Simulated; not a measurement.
# Simulated STM of Co monolayer on Ru(0001), started ferromagnetic, part 3 of 4

What would an STM show on Co monolayer on Ru(0001), started ferromagnetic at several biases?

Plane-wave DFT, PBE, built-in PAW (the session's first sound run).

So far, work function, upper face (eV): step 2 (relaxation) 4.63.

**3. Images and spectra (continued)**

Level of this step: plane-wave DFT, PBE, built-in PAW; Tersoff-Hamann images.

Band density in the ca plane at fractional y = 0.000, with atoms of Ru and Co within 0.2 Å of it.

Ten steps, logarithmic in the rise over the least value, from '0' (0.0 Å⁻³) to '9' (2.6 Å⁻³), each cell a mean:
```
45553100000234442101101378631000000000000000
34432001111123321111111134321000000000000000
12211012211111110122221111111000000000000000
11110122221001100123221111110000000000000000
23321012211112211112211122211000000000000000
45542101111134431111111256521000000000000000
45653100000245542100001489731000000000000000
45553100000234432101101378631000000000000000
34432001111123321111111234321000000000000000
12211012211111110122221111111000000000000000
11110122221001100123321111110000000000000000
23321012211112211112211122211000000000000000
45542101101134431111111256521000000000000000
45653100000245542100001489731000000000000000
```
Columns run along c (16.0 Å, from fractional 0.31 to 0.94 of the cell), rows up along a (5.4 Å). Atoms in or near the plane, at fractional coordinates: Ru at (0.33, 0.00), Ru at (0.33, 0.50), Ru at (0.50, 0.00), Ru at (0.50, 0.50), Co at (0.67, 0.00), Co at (0.67, 0.50).

By hand: a state at energy E under a flat barrier decays with κ = 0.512 √(barrier in eV) Å⁻¹. For the window at +0.2 V the mean barrier is 4.63 − (+0.10) = 4.53 eV, so κ = 1.09 Å⁻¹ for states at the zone centre; the fit gives 1.08 Å⁻¹. The two agree.

Over the biases and setpoints the corrugation runs from 0.0029 to 0.024 Å.

**4. Another functional: hamiltonian.xc = "r2scan"**

This step: plane-wave DFT, r2SCAN, built-in PAW; Tersoff-Hamann images, but for the change named below.

The geometry is kept and the functional is r2SCAN; other changes against the main runs: but for the change named below files and cutoff 420 → 500.

File input.yaml:

```yaml
crystal:
  lattice:
    - [5.4, 0.0, 0.0]
    - [1.35, 2.3382685902, 0.0]
    - [0.0, 0.0, 25.3778410959]
  atoms:
    - { symbol: Ru, position: [0.0, 0.0, 0.3349378684] }
    - { symbol: Ru, position: [0.5, 0.0, 0.3349378684] }
    - { symbol: Ru, position: [0.33333333, 0.66666667, 0.4192003551] }
    - { symbol: Ru, position: [0.83333333, 0.66666667, 0.4192003551] }
    - { symbol: Ru, position: [-1.6e-09, 1.6e-09, 0.5041210067] }
    - { symbol: Ru, position: [0.4999999984, 1.6e-09, 0.5041210067] }
    - { symbol: Ru, position: [0.3333333302, 0.6666666698, 0.5887068702] }
    - { symbol: Ru, position: [0.8333333302, 0.6666666698, 0.5887068702] }
    - { symbol: Co, position: [6.7e-09, -6.7e-09, 0.6672226377], spin: 3.0 }
    - { symbol: Co, position: [0.5000000067, -6.7e-09, 0.6672226377], spin: 3.0 }
magnetization:
  spin_polarized: true
kpoints:
  mp_grid: { grid: [12, 24, 1] }
hamiltonian:
  xc: r2scan
scf:
  occupations: { method: fermi_dirac, width: 0.05 }
  convergence: { dr2_threshold: 1.0e-09 }
  n_extra_bands: 22
efield:
  axis: 3
  dipole_correction: true
  ramp_position: 0.97
  ramp_width: 0.06
output:
  band_densities: [{ e_range: [-0.7, 0] }, { e_range: [0, 0.7] }]
  write_potential: true
  write_density: true
  volumetric_format: npy
```

Run with:

```console
$ dft run input.yaml --threads 8 --pin off --max-ram 12288MiB --backend cpu --events-out ev --progress --plain --runs-dir out
```

Numbers of over 12 decimals in the logs are rounded to 6 here.

The program printed:

```text
[...]
Crystal: 10 atoms, lattice volume = 320.437 Å³
Basis set: ecut = 500 eV, 8041 PW (Γ), exchange–correlation on 160×80×768 points (64 copies of the dense FFT grid, shifted against one another)
Bands: 103, of which v1, the nominal top of the filled ones, is band 81 counted from 1 (80 counted from 0)
Symmetry: 4 space group operations
k-points: 85 of 288 (time reversal used)
[...]
Starting moments: Σ|m| = 6 μB on 2 of 10 sites
[...]
SCF iter   1: F=—  HF=-57386.349573 eV  |F-HF|=—  |Δ(HF+E_count)|=         —  Δρ=3.71e-2 (↑3.46e-2 ↓3.71e-2)  dr2=3.98e1  dr2_τ=1.63e-1  dr2_m=2.52e-1  M=5.028 μB ∫|m|=5.522 μB  β_m=1.00  ethr=3.10e-3  p=0.000 e·Å  D=7.59e-7 V/Å  ΔV_dip=-0.00 eV  dr2_dipole=1.05e1  V_vac-E_F(+/−)=6.20/6.20 eV  ⟨swp⟩=8.2  Hψ=78483  notcnv=0  defer=139
[...]
SCF iter  30: F=-57383.982419 eV  HF=-57383.982419 eV  |F-HF|=1.46e-11  |Δ(HF+E_count)|=   2.02e-9  Δρ=3.66e-7 (↑1.82e-7 ↓3.66e-7)  dr2=6.91e-10  dr2_τ=4.98e-12  dr2_m=4.88e-11  M=5.204 μB ∫|m|=6.669 μB  ethr=1.00e-12  p=0.042 e·Å  D=2.35e-2 V/Å  ΔV_dip=-0.60 eV  dr2_dipole=2.37e-10  V_vac-E_F(+/−)=4.47/5.07 eV  ⟨swp⟩=11.4  Hψ=72839  notcnv=0
SCF 1 converged in 30 iterations: F = -57383.982419 eV  dr2 = 6.91e-10
[...]
Symmetry: 2 space group operations
k-points: 146 of 288 (time reversal used)
[...]
SCF iter   4: F=—  HF=-57383.982418 eV  |F-HF|=—  |Δ(HF+E_count)|=   1.61e-7  Δρ=4.27e-6 (↑2.00e-6 ↓4.27e-6)  dr2=2.15e-7  dr2_τ=2.95e-9  dr2_m=1.23e-8  M=5.204 μB ∫|m|=6.669 μB  β_m=1.20  ethr=1.00e-12  p=0.042 e·Å  D=2.35e-2 V/Å  ΔV_dip=-0.60 eV  dr2_dipole=8.02e-8  V_vac-E_F(+/−)=4.47/5.07 eV  ⟨swp⟩=1.3  Hψ=101474  notcnv=0  κ⁻¹=9.4e-3(r=2)
[...]
this state was not tested for a lower state beside it, because the mixer in use, unlike msr1, does not test its closes by its own steps (another_mixer; see scf.mixing.algorithm and scf.lower_state_search)
SCF converged after 30 iterations
Magnetization: 5.2042 μB (83.6021 up, 78.3979 down)
Absolute magnetization: 6.6786 μB (∫|ρ↑−ρ↓|, with the PAW one-centre terms)
[...]
Per-site moments (μB) at R_I (Å): [(0.351665, 1.091587), (0.351665, 1.091587), (0.030274, 1.091587), (0.030274, 1.091587), (-0.149875, 1.094324), (-0.149875, 1.094324), (0.388687, 1.043576), (0.388687, 1.043576), (2.083775, 1.043576), (2.083775, 1.043576)]
Free energy (F): -57383.982419 eV
[...]
Internal energy: -57383.904518 eV  (E = F + TS)
E sigma→0 (E₀):  -57383.943468 eV
Entropy (-TS):   -0.077900 eV (-7.790 meV/atom)
Fermi energy:    6.451571 eV
Dipole field:    D = 0.023486 V/Å  (p = 0.041591 e·Å, saw-weighted, corrected)
Work function:   Φ+ = 4.4704 eV   Φ− = 5.0664 eV
[...]
--- Band table (eV; the first three rows and the last of 170) ---
  k-point 0 ↑: bands = [... 77 lower, 5.1845, 5.5622, 5.5622, 6.3649, 6.3925, 6.3925, 6.4297, 6.6657, ... 18 higher]
  k-point 1 ↑: bands = [... 77 lower, 5.1965, 5.5055, 5.5402, 6.2014, 6.3205, 6.3792, 6.4228, 6.4972, ... 18 higher]
  k-point 2 ↑: bands = [... 77 lower, 5.1357, 5.3490, 5.4879, 5.9057, 6.0002, 6.2562, 6.3333, 6.3442, ... 18 higher]
  k-point 84 ↓: bands = [... 77 lower, 6.5103, 6.6249, 6.6249, 7.3158, 7.3158, 7.6593, 7.6593, 7.8667, ... 18 higher]
--- Band densities, each state counted as filled ---
  window                                       electrons  max residual (eV)  cut levels
  e_range: [-0.7, 0]                 3.319444 + 3.822917             4.3e-6           0
  e_range: [0, 0.7]                  2.909722 + 4.565972             4.8e-4           0
```

Wall time 23 min (8 threads of Arm Neoverse N1, shared host); peak memory 7.6 GiB; 3 h of CPU time.

This step gave:

| Quantity | Value |
| --- | --- |
| energy at zero smearing | -57383.9435 eV |
| total moment | 5.204 μB |
| work function, upper face | 4.470 eV |
| work function, lower face | 5.066 eV |
| dipole along the normal | 0.04159 e·Å |
| decay constant at -0.7 V | 1.127 Å⁻¹ |
| decay constant at +0.7 V | 1.048 Å⁻¹ |
| step between the vacuum levels | -0.5960 eV |

Tip height over the top atom over a1 and a2. Constant current at the density 8.552e-05 e/Å^3, sample bias -0.7 V.

Ten even steps from '0' (3.496 Å) to '9' (3.507 Å):
```
00135554200013555420
00135775310013577531
10136787521013678752
10136898631013689863
21136899742113689974
31135899853113589985
31125799963112579996
41114799974111479997
42013589974201358997
42002478874200247887
42001357764200135776
42000245654200024565
32000124543200012454
31000013333100001333
21000012222100001222
11100011111110001111
11111111101111111110
00112211000011221100
00123322100012332210
00134443100013444310
```
Columns: a1 from 0 to 0.95; rows upwards: a2 from 0 to 0.95.

The tip height over the top atom is 3.50 Å all over the map of a1 and a2.

Tip height over the top atom over a1 and a2. Constant current at the density 1.898e-04 e/Å^3, sample bias +0.7 V.

Ten even steps from '0' (3.4960 Å) to '9' (3.5060 Å):
```
99853224799985322479
99853223589985322358
89853202478985320247
78753000357875300035
57753000245775300024
55553000035555300003
45543200024554320002
34443200023444320002
23332200002333220000
22222220022222222002
22222222222222222222
32222233333222223333
43222234444322223444
54222245555422224555
55322245775532224577
75422245787542224578
87532245898753224589
98542245899854224589
99742235899974223589
99753235799975323579
```
Columns: a1 from 0 to 0.95; rows upwards: a2 from 0 to 0.95.

Tip height over the top atom over a1 and a2. Constant current at the density 1.770e-04 e/Å^3, sample bias +0.7 V, tip polarisation 0.4 along the up spin.

Values in Å, 12 rows by 16 columns, each cell a mean:
```
3.5046 3.5040 3.5018 3.4994 3.4981 3.4990 3.5008 3.5032 3.5046 3.5040 3.5018 3.4994 3.4981 3.4990 3.5008 3.5032
3.5038 3.5035 3.5018 3.4996 3.4980 3.4982 3.4996 3.5016 3.5038 3.5035 3.5018 3.4996 3.4980 3.4982 3.4996 3.5016
3.5024 3.5024 3.5016 3.4997 3.4978 3.4974 3.4988 3.5002 3.5024 3.5024 3.5016 3.4997 3.4978 3.4974 3.4988 3.5002
3.5006 3.5008 3.5008 3.4993 3.4978 3.4970 3.4976 3.4988 3.5006 3.5008 3.5008 3.4993 3.4978 3.4970 3.4976 3.4988
3.4992 3.4999 3.4999 3.4992 3.4978 3.4972 3.4973 3.4980 3.4992 3.4999 3.4999 3.4992 3.4978 3.4972 3.4973 3.4980
3.4981 3.4986 3.4990 3.4985 3.4980 3.4980 3.4980 3.4980 3.4981 3.4986 3.4990 3.4985 3.4980 3.4980 3.4980 3.4980
3.4983 3.4980 3.4980 3.4980 3.4982 3.4990 3.4992 3.4991 3.4983 3.4980 3.4980 3.4980 3.4982 3.4990 3.4992 3.4991
3.4998 3.4987 3.4981 3.4980 3.4989 3.4995 3.5001 3.5000 3.4998 3.4987 3.4981 3.4980 3.4989 3.4995 3.5001 3.5000
3.5013 3.4996 3.4984 3.4980 3.4992 3.5004 3.5014 3.5016 3.5013 3.4996 3.4984 3.4980 3.4992 3.5004 3.5014 3.5016
3.5030 3.5010 3.4996 3.4982 3.4992 3.5006 3.5024 3.5033 3.5030 3.5010 3.4996 3.4982 3.4992 3.5006 3.5024 3.5033
3.5040 3.5023 3.5004 3.4985 3.4985 3.5004 3.5023 3.5040 3.5040 3.5023 3.5004 3.4985 3.4985 3.5004 3.5023 3.5040
3.5048 3.5034 3.5014 3.4993 3.4982 3.4998 3.5022 3.5041 3.5048 3.5034 3.5014 3.4993 3.4982 3.4998 3.5022 3.5041
```
Columns: a1 from 0 to 0.95; rows upwards: a2 from 0 to 0.95.

Site moment by atom:

```
atom  site moment (μB)
 Ru1              0.35
 Ru2              0.35
 Ru3              0.03
 Ru4              0.03
 Ru5             -0.15
 Ru6             -0.15
 Ru7              0.39
 Ru8              0.39
 Co9              2.08
Co10              2.08
```

The work function comes to 4.47 eV, -0.16 eV from the first level.

**5. Another functional: hamiltonian.xc = "rpbe"**

This step: plane-wave DFT, RPBE, built-in PAW; Tersoff-Hamann images, but for the change named below.

The geometry is kept and the functional is RPBE; other changes against the main runs: but for the change named below files.

input.yaml, as its differences from that of step 4:

```diff
@@ -21,3 +21,3 @@
 hamiltonian:
-  xc: r2scan
+  xc: rpbe
 scf:
```

The program printed:

```text
[...]
Crystal: 10 atoms, lattice volume = 320.437 Å³
Basis set: ecut = 420 eV, 6271 PW (Γ)
Bands: 103, of which v1, the nominal top of the filled ones, is band 81 counted from 1 (80 counted from 0)
Symmetry: 4 space group operations
k-points: 85 of 288 (time reversal used)
[...]
Starting moments: Σ|m| = 6 μB on 2 of 10 sites
[...]
SCF iter   1: F=—  HF=-57349.726972 eV  |F-HF|=—  |Δ(HF+E_count)|=         —  Δρ=5.13e-2 (↑4.44e-2 ↓5.13e-2)  dr2=4.65e1  dr2_m=2.78e0  M=3.915 μB ∫|m|=4.275 μB  β_m=0.86  ethr=3.10e-3  p=0.000 e·Å  D=9.83e-7 V/Å  ΔV_dip=-0.00 eV  dr2_dipole=1.42e1  V_vac-E_F(+/−)=6.01/6.01 eV  ⟨swp⟩=8.1  Hψ=77022  notcnv=0  defer=138
[...]
SCF iter  19: F=-57345.936012 eV  HF=-57345.936012 eV  |F-HF|=2.18e-11  |Δ(HF+E_count)|=  3.27e-10  Δρ=1.19e-7 (↑6.63e-8 ↓1.19e-7)  dr2=7.80e-11  dr2_m=1.12e-11  M=3.759 μB ∫|m|=4.524 μB  ethr=1.00e-12  p=0.031 e·Å  D=1.73e-2 V/Å  ΔV_dip=-0.44 eV  dr2_dipole=9.03e-12  V_vac-E_F(+/−)=4.44/4.88 eV  ⟨swp⟩=11.1  Hψ=62932  notcnv=0
SCF 1 converged in 19 iterations: F = -57345.936012 eV  dr2 = 7.80e-11
[...]
SCF converged after 19 iterations
Magnetization: 3.7587 μB (82.8794 up, 79.1206 down)
Absolute magnetization: 4.5256 μB (∫|ρ↑−ρ↓|, with the PAW one-centre terms)
[...]
Per-site moments (μB) at R_I (Å): [(0.068097, 1.091587), (0.068097, 1.091587), (0.010188, 1.091587), (0.010188, 1.091587), (-0.080005, 1.094324), (-0.080005, 1.094324), (0.162405, 1.043576), (0.162405, 1.043576), (1.764253, 1.043576), (1.764253, 1.043576)]
Free energy (F): -57345.936012 eV
[...]
Internal energy: -57345.827081 eV  (E = F + TS)
E sigma→0 (E₀):  -57345.881547 eV
Entropy (-TS):   -0.108931 eV (-10.893 meV/atom)
Fermi energy:    6.598598 eV
Dipole field:    D = 0.017275 V/Å  (p = 0.030591 e·Å, saw-weighted, corrected)
Work function:   Φ+ = 4.4432 eV   Φ− = 4.8816 eV
[...]
--- Band table (eV; the first three rows and the last of 170) ---
  k-point 0 ↑: bands = [... 77 lower, 5.5595, 5.8594, 5.8594, 6.7053, 6.7143, 6.7229, 6.7229, 6.8495, ... 18 higher]
  k-point 1 ↑: bands = [... 77 lower, 5.6410, 5.8158, 5.8422, 6.5309, 6.6264, 6.7101, 6.7245, 6.7375, ... 18 higher]
  k-point 2 ↑: bands = [... 77 lower, 5.6019, 5.6830, 5.8037, 6.2747, 6.3003, 6.5454, 6.5813, 6.6763, ... 18 higher]
  k-point 84 ↓: bands = [... 77 lower, 6.5567, 6.6791, 6.6791, 7.0975, 7.0975, 7.5697, 7.5697, 7.6698, ... 18 higher]
--- Band densities, each state counted as filled ---
  window                                       electrons  max residual (eV)  cut levels
  e_range: [-0.7, 0]                 3.736111 + 4.184028             3.2e-6           0
  e_range: [0, 0.7]                  3.645833 + 5.274306             4.8e-4           0
```

Run time: 5.8 min. Hardware: 8 threads; peak memory 5.6 GiB; 44 min of CPU time.

Numbers from this step:

```
energy at zero smearing        : -57345.8815 eV
total moment                   : 3.759 μB
work function, upper face      : 4.443 eV
work function, lower face      : 4.882 eV
dipole along the normal        : 0.03059 e·Å
decay constant at -0.7 V       : 1.102 Å⁻¹
decay constant at +0.7 V       : 1.040 Å⁻¹
step between the vacuum levels : -0.4384 eV
```

The tip height over the top atom is 3.50 Å all over the map of a1 and a2.

Tip height over the top atom over a1 and a2. Constant current at the density 1.299e-04 e/Å^3, sample bias -0.7 V, tip polarisation 0.4 along the up spin.

Values in Å, 12 rows by 16 columns, each cell a mean:
```
3.503 3.503 3.502 3.499 3.498 3.499 3.501 3.502 3.503 3.503 3.502 3.499 3.498 3.499 3.501 3.502
3.503 3.503 3.501 3.499 3.497 3.497 3.499 3.501 3.503 3.503 3.501 3.499 3.497 3.497 3.499 3.501
3.502 3.502 3.501 3.499 3.496 3.495 3.497 3.500 3.502 3.502 3.501 3.499 3.496 3.495 3.497 3.500
3.501 3.502 3.501 3.499 3.496 3.493 3.495 3.498 3.501 3.502 3.501 3.499 3.496 3.493 3.495 3.498
3.500 3.501 3.501 3.500 3.497 3.494 3.494 3.497 3.500 3.501 3.501 3.500 3.497 3.494 3.494 3.497
3.499 3.500 3.500 3.500 3.498 3.496 3.495 3.497 3.499 3.500 3.500 3.500 3.498 3.496 3.495 3.497
3.500 3.500 3.500 3.500 3.500 3.499 3.498 3.498 3.500 3.500 3.500 3.500 3.500 3.499 3.498 3.498
3.500 3.500 3.500 3.500 3.500 3.500 3.500 3.500 3.500 3.500 3.500 3.500 3.500 3.500 3.500 3.500
3.501 3.501 3.500 3.500 3.500 3.501 3.502 3.502 3.501 3.501 3.500 3.500 3.500 3.501 3.502 3.502
3.502 3.502 3.501 3.500 3.500 3.501 3.502 3.502 3.502 3.502 3.501 3.500 3.500 3.501 3.502 3.502
3.503 3.502 3.501 3.500 3.500 3.501 3.503 3.503 3.503 3.502 3.501 3.500 3.500 3.501 3.503 3.503
3.504 3.503 3.501 3.500 3.500 3.501 3.502 3.503 3.504 3.503 3.501 3.500 3.500 3.501 3.502 3.503
```
Columns: a1 from 0 to 0.95; rows upwards: a2 from 0 to 0.95.

Tip height over the top atom over a1 and a2. Constant current at the density 2.200e-04 e/Å^3, sample bias +0.7 V.

Ten even steps from '_' (3.488 Å) to '@' (3.511 Å):
```
@@@@%%**==----++##%%@@@@%%**==----++##%%
@@@@%%**==::::==**%%@@@@%%**==::::==**%%
%%%%%%**--::..--++##%%%%%%**--::..--++##
##%%##**--..__..--**##%%##**--..__..--**
**####**--..____--++**####**--..____--++
********==..____..==********==..____..==
++****++==::____..--++****++==::____..--
==++++++==::______::==++++++==::______::
--==++++==--..__..::--==++++==--..__..::
--========--::....::--========--::....::
--==========----------==========--------
================--==================--==
++==========++++++++++==========++++++++
**++========++********++========++******
****++======++**####****++======++**####
##**++======++**##%%##**++======++**##%%
%%##**++====++**%%%%%%##**++====++**%%%%
@@%%**++====++**%%@@@@%%**++====++**%%@@
@@%%##++====++**%%@@@@%%##++====++**%%@@
@@@@##**==--==**##@@@@@@##**==--==**##@@
```
Columns: a1 from 0 to 0.95; rows upwards: a2 from 0 to 0.95.

Tip height over the top atom over a1 and a2. Constant current at the density 2.007e-04 e/Å^3, sample bias +0.7 V, tip polarisation 0.4 along the up spin.

Values in Å, 12 rows by 16 columns, each cell a mean:
```
3.508 3.507 3.504 3.499 3.496 3.497 3.502 3.506 3.508 3.507 3.504 3.499 3.496 3.497 3.502 3.506
3.507 3.507 3.504 3.499 3.494 3.494 3.498 3.503 3.507 3.507 3.504 3.499 3.494 3.494 3.498 3.503
3.505 3.505 3.503 3.499 3.492 3.491 3.494 3.500 3.505 3.505 3.503 3.499 3.492 3.491 3.494 3.500
3.502 3.503 3.502 3.499 3.493 3.489 3.491 3.496 3.502 3.503 3.502 3.499 3.493 3.489 3.491 3.496
3.499 3.501 3.501 3.499 3.494 3.490 3.490 3.494 3.499 3.501 3.501 3.499 3.494 3.490 3.490 3.494
3.498 3.499 3.499 3.499 3.496 3.493 3.492 3.494 3.498 3.499 3.499 3.499 3.496 3.493 3.492 3.494
3.499 3.499 3.499 3.499 3.498 3.497 3.496 3.497 3.499 3.499 3.499 3.499 3.498 3.497 3.496 3.497
3.500 3.500 3.498 3.499 3.499 3.500 3.500 3.500 3.500 3.500 3.498 3.499 3.499 3.500 3.500 3.500
3.503 3.501 3.499 3.499 3.499 3.502 3.503 3.503 3.503 3.501 3.499 3.499 3.499 3.502 3.503 3.503
3.506 3.503 3.500 3.499 3.499 3.502 3.505 3.506 3.506 3.503 3.500 3.499 3.499 3.502 3.505 3.506
3.508 3.505 3.502 3.499 3.499 3.502 3.505 3.507 3.508 3.505 3.502 3.499 3.499 3.502 3.505 3.507
3.509 3.507 3.503 3.500 3.498 3.501 3.504 3.507 3.509 3.507 3.503 3.500 3.498 3.501 3.504 3.507
```
Columns: a1 from 0 to 0.95; rows upwards: a2 from 0 to 0.95.

Site moment by atom:

```csv
atom,site moment (μB)
Ru1,0.07
Ru2,0.07
Ru3,0.01
Ru4,0.01
Ru5,-0.08
Ru6,-0.08
Ru7,0.16
Ru8,0.16
Co9,1.76
Co10,1.76
```

The work function comes to 4.44 eV, -0.18 eV from the first level.

(Part 3 of 4 ends here.)

[Logs are printed without paths, hosts, clocks, repeated set-up lines and the standing remarks that a program may print on its own settings, such as how far it seeks lower states.]

[Hosts, paths, dates, database ids (printed as entryN), source tags and the programs' standing remarks are cut or masked in the printed files.]
